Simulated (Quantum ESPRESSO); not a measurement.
# O on fcc sites of Ni(111): a series in the coverage, part 2 of 11

Wanted: a table for O on fcc sites of Ni(111) against the coverage, and what can be fitted to it.

Quantum ESPRESSO 7.5; plane-wave DFT, PBE, GBRV ultrasoft pseudopotentials.

So far. Step 2 (Relaxing cell and ions of the reference):  The last row is no step: it is a fresh SCF in the final cell with a new plane-wave basis, +0 meV from the row before. The relaxed cell has a = 3.518 Å (conventional setting).

### 3. Self-consistent run of the reference

A bulk run at that cell gives the reference energy and levels.

The input, ref.bulk.in:

```
&control
  prefix = 'ref.bulk'
  outdir = './out'
  pseudo_dir = './pseudo'
  calculation = 'scf'
  tprnfor = .true.
/
&system
  ibrav = 0
  nat = 1
  ntyp = 1
  ecutwfc = 40
  ecutrho = 200
  occupations = 'smearing'
  smearing = 'mv'
  degauss = 0.02
  nspin = 2
  starting_magnetization(1) = 0.12
/
&electrons
  conv_thr = 1e-09
  mixing_beta = 0.4
  electron_maxstep = 120
/
ATOMIC_SPECIES
  Ni  58.6934  ni_pbe_v1.4.uspp.F.UPF
CELL_PARAMETERS angstrom
  0.00000000000000 1.75877554200000 1.75877554200000
  1.75877554200000 0.00000000000000 1.75877554200000
  1.75877554200000 1.75877554200000 0.00000000000000
ATOMIC_POSITIONS crystal
  Ni  0.000000000000 0.000000000000 0.000000000000
K_POINTS automatic
  20 20 20 0 0 0
```

Started as:

```sh
$ OMP_NUM_THREADS=1 mpirun -n 16 pw.x -nk 16 -in ref.bulk.in > ref.bulk.out
```

Log:

```text
[banner, memory and clock lines left out]
Program PWSCF v.7.5 starts
[citation notice left out]

[...]
Message from routine setup:
[...]
bravais-lattice index     =            0
     lattice parameter (alat)  =       4.7003  a.u.
     unit-cell volume          =      73.4273 (a.u.)^3
     number of atoms/cell      =            1
     number of atomic types    =            1
     number of electrons       =        18.00
     number of Kohn-Sham states=           13
     kinetic-energy cutoff     =      40.0000  Ry
     charge density cutoff     =     200.0000  Ry
     scf convergence threshold =      1.0E-09
     mixing beta               =       0.4000
     number of iterations used =            8  plain     mixing
     Exchange-correlation=  SLA  PW   PBX  PBC
                           (   1   4   3   4   0   0   0)

[...]
PseudoPot. # 1 for Ni read from file:
     ./pseudo/ni_pbe_v1.4.uspp.F.UPF
     Pseudo is Ultrasoft + core correction, Zval = 18.0
     Generated by new atomic code, or converted to UPF format
     Using radial grid of  865 points,  6 beta functions with:
                l(1) =   0
                l(2) =   0
                l(3) =   1
                l(4) =   1
                l(5) =   2
                l(6) =   2
     Q(r) pseudized with 10 coefficients,  rinner =    0.980   0.980   0.980
                                                       0.980   0.980

     atomic species   valence    mass     pseudopotential
     Ni               18.00    58.69340     Ni( 1.00)

     Starting magnetic structure
     atomic species   magnetization
     Ni              0.120

     48 Sym. Ops., with inversion, found

[...]
number of k points=   256  Marzari-Vanderbilt smearing, width (Ry)=  0.0200

     Number of k-points >= 100: set verbosity='high' to print them.

     Dense  grid:     3479 G-vectors     FFT dimensions: (  24,  24,  24)

     Smooth grid:     2565 G-vectors     FFT dimensions: (  20,  20,  20)

     Check: negative core charge=   -0.000033
     Generating pointlists ...
     new r_m :   0.4125 (alat units)  1.9389 (a.u.) for type    1

     Initial potential from superposition of free atoms

     starting charge      16.0000, renormalised to      18.0000
     Starting wfcs are   13 randomized atomic wfcs

     per-process dynamical memory:    11.3 Mb

     Self-consistent Calculation

     iteration #  1     ecut=    40.00 Ry     beta= 0.40
     Davidson diagonalization with overlap
     ethr =  1.00E-02,  avg # of iterations =  4.4

     total energy              =    -333.35530903 Ry
     estimated scf accuracy    <      31.38893742 Ry

     total magnetization       =     0.43 Bohr mag/cell
     absolute magnetization    =     0.48 Bohr mag/cell

     iteration #  2     ecut=    40.00 Ry     beta= 0.40
[...]
total energy              =    -341.74426984 Ry
     estimated scf accuracy    <       9.80130779 Ry

     total magnetization       =    -0.00 Bohr mag/cell
     absolute magnetization    =     0.12 Bohr mag/cell

     iteration #  3     ecut=    40.00 Ry     beta= 0.40
[...]
total energy              =    -343.27253108 Ry
     estimated scf accuracy    <       0.02192992 Ry

     total magnetization       =     0.80 Bohr mag/cell
     absolute magnetization    =     0.90 Bohr mag/cell

     iteration #  4     ecut=    40.00 Ry     beta= 0.40
[...]
total energy              =    -343.27711932 Ry
     estimated scf accuracy    <       0.00339302 Ry

     total magnetization       =     0.72 Bohr mag/cell
     absolute magnetization    =     0.83 Bohr mag/cell

     iteration #  5     ecut=    40.00 Ry     beta= 0.40
[...]
total energy              =    -343.27735514 Ry
     estimated scf accuracy    <       0.00200279 Ry

     total magnetization       =     0.68 Bohr mag/cell
     absolute magnetization    =     0.79 Bohr mag/cell

     iteration #  6     ecut=    40.00 Ry     beta= 0.40
[...]
total energy              =    -343.27781206 Ry
     estimated scf accuracy    <       0.00046330 Ry

     total magnetization       =     0.67 Bohr mag/cell
     absolute magnetization    =     0.78 Bohr mag/cell

[...]
iteration #  9     ecut=    40.00 Ry     beta= 0.40
[...]
total energy              =    -343.27791582 Ry
     estimated scf accuracy    <       0.00000011 Ry

     total magnetization       =     0.67 Bohr mag/cell
     absolute magnetization    =     0.77 Bohr mag/cell

     iteration # 10     ecut=    40.00 Ry     beta= 0.40
[...]
total energy              =    -343.27791586 Ry
     estimated scf accuracy    <          8.5E-09 Ry

     total magnetization       =     0.67 Bohr mag/cell
     absolute magnetization    =     0.77 Bohr mag/cell

     iteration # 11     ecut=    40.00 Ry     beta= 0.40
[...]
total energy              =    -343.27791586 Ry
     estimated scf accuracy    <          3.4E-09 Ry

     total magnetization       =     0.67 Bohr mag/cell
     absolute magnetization    =     0.77 Bohr mag/cell

     iteration # 12     ecut=    40.00 Ry     beta= 0.40
[...]
Magnetic moment per site  (integrated on atomic sphere of radius R)
     atom   1 (R=0.412)  charge= 16.7012  magn=  0.7126

[...]
End of self-consistent calculation

     Number of k-points >= 100: set verbosity='high' to print the bands.

     the Fermi energy is    17.8966 ev

!    total energy              =    -343.27791587 Ry
     estimated scf accuracy    <          2.6E-10 Ry
     smearing contrib. (-TS)   =      -0.00014142 Ry
     internal energy E=F+TS    =    -343.27777445 Ry

     The total energy is F=E-TS. E is the sum of the following terms:
     one-electron contribution =    -191.70134219 Ry
     hartree contribution      =     107.46363859 Ry
     xc contribution           =     -35.56349652 Ry
     ewald contribution        =    -223.47657432 Ry

     total magnetization       =     0.67 Bohr mag/cell
     absolute magnetization    =     0.77 Bohr mag/cell

     convergence has been achieved in  12 iterations

     Forces acting on atoms (cartesian axes, Ry/au):

     atom    1 type  1   force =     0.00000000    0.00000000    0.00000000

     Total force =     0.000000     Total SCF correction =     0.000000

[...]
```

Elapsed: 2.6 s, on 16 MPI ranks of Arm Neoverse V2, shared host; peak memory 0.72 GiB.

This step gave:

- free energy: -4670.5340 eV
- site moments: 0.7126 μB

(Part 2 of 11 ends here.)

[Logs are printed without paths, hosts, clocks, repeated set-up lines and the standing remarks that a program may print on its own settings, such as how far it seeks lower states.]

[Hosts, paths, dates, database ids (printed as entryN), source tags and the programs' standing remarks are cut or masked in the printed files.]

[Maps of the electrostatic potential energy from the unnamed code leave out the sawtooth potential of an applied field or a dipole correction, so their vacuum need not be flat; planar profiles and work functions include it.]
